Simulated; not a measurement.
# Mo(110) / 5.5 Å vacuum / Ta(110): current against voltage, part 2 of 2

Aim: the current through Mo(110) / 5.5 Å vacuum / Ta(110) against voltage, with the density solved under bias.

unnamed code; plane-wave DFT, PBEsol, PAW files; density and current solved under bias between two reservoirs (Landauer), atoms on ideal sites.

So far: The structure; Current against voltage.

## Step 2: Current against voltage (continued)

ELF in the ca plane at fractional y = 0.000, with atoms of Mo and Ta within 0.2 Å of it. It is the smooth field of the valence electrons, not physical close to the nuclei.

Values, 5 rows by 16 columns, each cell a mean:
```
0.58 0.54 0.35 0.36 0.42 0.67 0.24 0.05 0.07 0.12 0.57 0.50 0.43 0.35 0.39 0.51
0.34 0.32 0.37 0.31 0.32 0.42 0.22 0.10 0.10 0.24 0.37 0.33 0.42 0.33 0.42 0.32
0.31 0.32 0.39 0.31 0.36 0.31 0.33 0.13 0.12 0.35 0.33 0.34 0.42 0.34 0.45 0.33
0.44 0.39 0.35 0.32 0.33 0.56 0.18 0.08 0.09 0.17 0.48 0.39 0.42 0.33 0.40 0.39
0.58 0.56 0.35 0.38 0.45 0.60 0.28 0.05 0.07 0.13 0.51 0.48 0.44 0.37 0.39 0.50
```
Columns run along c (16.0 Å, from fractional 0.37 to 0.62 of the cell), rows up along a (2.7 Å). Atoms in or near the plane, at fractional coordinates: Mo at (0.38, 0.00), Mo at (0.45, 0.00), Ta at (0.54, 0.00), Ta at (0.61, 0.00).

Valence density in the ca plane at fractional y = 0.000, with atoms of Mo and Ta within 0.2 Å of it. It is the smooth field of the valence electrons, not physical close to the nuclei.

Ten even steps from '0' (0.0 e/Å³) to '9' (6.5 e/Å³), each cell a mean:
```
27983000000016994000000000015664100000000146
13541000000002542000000000002442000000000024
01110000000000110000000000000110000000000001
00000000000000000000000000000000000000000000
00000000000000000000000000000000000000000000
02321000000001331000000000001331000000000012
26862000000014873000000000004663100000000036
38994000000027995100000000015665100000000146
```
Columns run along c (16.0 Å, from fractional 0.37 to 0.62 of the cell), rows up along a (2.7 Å). Atoms in or near the plane, at fractional coordinates: Mo at (0.38, 0.00), Mo at (0.45, 0.00), Ta at (0.54, 0.00), Ta at (0.61, 0.00).

The biased cycles converged, and the potential of a lead differs from one period to the next by at most 97 meV, more than the few hundredths of an eV wanted.

By hand: at 1.6 V the transmission averages 0.0309 per spin between −V/2 and V/2, so I ≈ G0 T V = 7.748×10⁻⁵ S × 0.0309 × 1.6 V = 3.8e-6 A, against 3.8e-6 A from the program's sum.

## Step 3: Slope of the curve

This step: plane-wave DFT, PBEsol, PAW files; density and current solved under bias between two reservoirs (Landauer), differences of the sweep.

Table of dI/dV by differences by bias:

```csv
bias (V),dI/dV by differences (G0 a cell)
-1.200,0.0810
-0.400,0.135
0.400,0.0370
1.200,0.0245
```

Rectification, by row:

```csv
|V| (V),I(+V) / |I(-V)|
0.8,0.2748
1.6,0.2853
```

## Step 4: The same junction, with changed settings

A repeat with a deliberate mistake in the input, to see how the program answers it.

This step: plane-wave DFT, gga, PAW files; density and current solved under bias between two reservoirs (Landauer), atoms on ideal sites; changed: hamiltonian.xc = "gga".

input.yaml reads:

```yaml
crystal:
  lattice:
    - [1.5735, -2.2252650404, 0.0]
    - [1.5735, 2.2252650404, 0.0]
    - [0.0, 0.0, 64.899195438]
  atoms:
    - { symbol: Mo, position: [0.0, 0.0, 0.1078595806] }
    - { symbol: Mo, position: [0.5, 0.5, 0.1421476026] }
    - { symbol: Mo, position: [0.0, 0.0, 0.1764356246] }
    - { symbol: Mo, position: [0.5, 0.5, 0.2107236466] }
    - { symbol: Mo, position: [0.0, 0.0, 0.2450116685] }
    - { symbol: Mo, position: [0.5, 0.5, 0.2792996905] }
    - { symbol: Mo, position: [0.0, 0.0, 0.3135877125] }
    - { symbol: Mo, position: [0.5, 0.5, 0.3478757345] }
    - { symbol: Mo, position: [0.0, 0.0, 0.3821637565] }
    - { symbol: Mo, position: [0.5, 0.5, 0.4164517785] }
    - { symbol: Mo, position: [0.0, 0.0, 0.4507398005] }
    - { symbol: Ta, position: [0.0, 0.0, 0.5354866138] }
    - { symbol: Ta, position: [0.5, 0.5, 0.5751148144] }
    - { symbol: Ta, position: [0.0, 0.0, 0.6147430151] }
    - { symbol: Ta, position: [0.5, 0.5, 0.6543712157] }
    - { symbol: Ta, position: [0.0, 0.0, 0.6939994163] }
    - { symbol: Ta, position: [0.5, 0.5, 0.7336276169] }
    - { symbol: Ta, position: [0.0, 0.0, 0.7732558175] }
    - { symbol: Ta, position: [0.5, 0.5, 0.8128840182] }
    - { symbol: Ta, position: [0.0, 0.0, 0.8525122188] }
    - { symbol: Ta, position: [0.5, 0.5, 0.8921404194] }
kpoints:
  mp_grid: { grid: [8, 8, 1] }
hamiltonian:
  xc: gga
scf:
  occupations: { method: fermi_dirac, width: 0.1 }
  max_iter: 80
output:
  current_voltage:
    leads: [[4, 6], [15, 17]]
    bias: [0.8, -0.8, 1.6, -1.6]
    kmesh: [16, 16]
    de: 0.036
    electrode_ends: [10, 11]
  write_potential: true
  write_density: true
  volumetric_format: npy
```

Command:

```bash
$ dft run input.yaml --threads 4 --pin off --max-ram 15360MiB --backend cpu --events-out ev --progress --plain --runs-dir out
```

Numbers of over 12 decimals in the logs are rounded to 6 here.

Output:

```text
Error: YAML parse error: error: line 31 column 7: hamiltonian.xc: unknown variant `gga`, expected one of `lda`, `lda-pw`, `pw92`, `pbe`, `pbesol`, `rpbe`, `revpbe`, `blyp`, `pbe0`, `revpbe0`, `b3lyp`, `b3lyp5`, `hse06`, `wpbeh`, `hiss`, `lc_wpbe`, `cam_b3lyp`, `hf`, `r2scan`, `r2scanh`, `r2scan0`, `r2scan50`
  --> <input>:31:7
   |
29 |   mp_grid: { grid: [8, 8, 1] }
30 | hamiltonian:
31 |   xc: gga
   |       ^ hamiltonian.xc: unknown variant `gga`, expected one of `lda`, `lda-pw`, `pw92`, `pbe`, `pbesol`, `rpbe`, `revpbe`, `blyp`, `pbe0`, `revpbe0`, `b3lyp`, `b3lyp5`, `hse06`, `wpbeh`, `hiss`, `lc_wpbe`, `cam_b3lyp`, `hf`, `r2scan`, `r2scanh`, `r2scan0`, `r2scan50`
32 | scf:
33 |   occupations: { method: fermi_dirac, width: 0.1 }
   |
```

Wall time 0.57 s (4 threads of Arm Neoverse V1, shared host); peak memory 0.021 GiB.

The input was rejected at the start.

The program's message: “Error: YAML parse error: error: line 31 column 7: hamiltonian.xc: unknown variant `gga`, expected one of `lda`, `lda-pw`, `pw92`, `pbe`, `pbesol`, `rpbe`, `revpbe`, `blyp`, `pbe0`, `revpbe0`, `b3lyp`, …”

The change that led to it: hamiltonian.xc = "gga".

## Step 5: Summary of results

- conductance at 0 V: 1.2e14 S/m²
- current density at -1.6 V: -1.91e14 A/m²
- current density at -0.8 V: -1.19e14 A/m²
- current density at 0.8 V: 3.28e13 A/m²
- current density at 1.6 V: 5.45e13 A/m²
- voltage drop at 1.6 V: 1.55 V

What this shows: The junction passes 5.4e13 A/m² at 1.6 V and has a conductance of 1.2e14 S/m² at 0 V. With 0.11 G0 per surface cell the junction lies between tunnelling and contact. 96.8 % of the bias falls between the cuts in the two leads at 1.6 V, the rest at the reservoirs. From 0.8 to 1.6 V in size, I/V changes by a factor of 0.83 on the positive branch (sublinear) and 0.80 on the negative one (sublinear). The conductance at 0 V is 3.0 times I/V at 0.8 V: the window of that bias is wider than the energies solved at 0 V, so the cause isn't traced. At ±1.6 V the current is 3.5 times larger when the upper lead has the higher Fermi level, and the half mesh gives the same sense (3.8). The leads' potential fails to repeat by up to 97 meV, more than the few hundredths of an eV wanted. On every other k-point the current differs by up to 16 % (at 1.6 V), so the mesh isn't converged. Spin-orbit coupling is left out, which matters for Ta. Ta(110) is compressed by 4.7 % in plane to fit Mo(110), at its own atomic volume.

[Logs are printed without paths, hosts, clocks, repeated set-up lines and the standing remarks that a program may print on its own settings, such as how far it seeks lower states.]

[Hosts, paths, dates, database ids (printed as entryN), source tags and the programs' standing remarks are cut or masked in the printed files.]
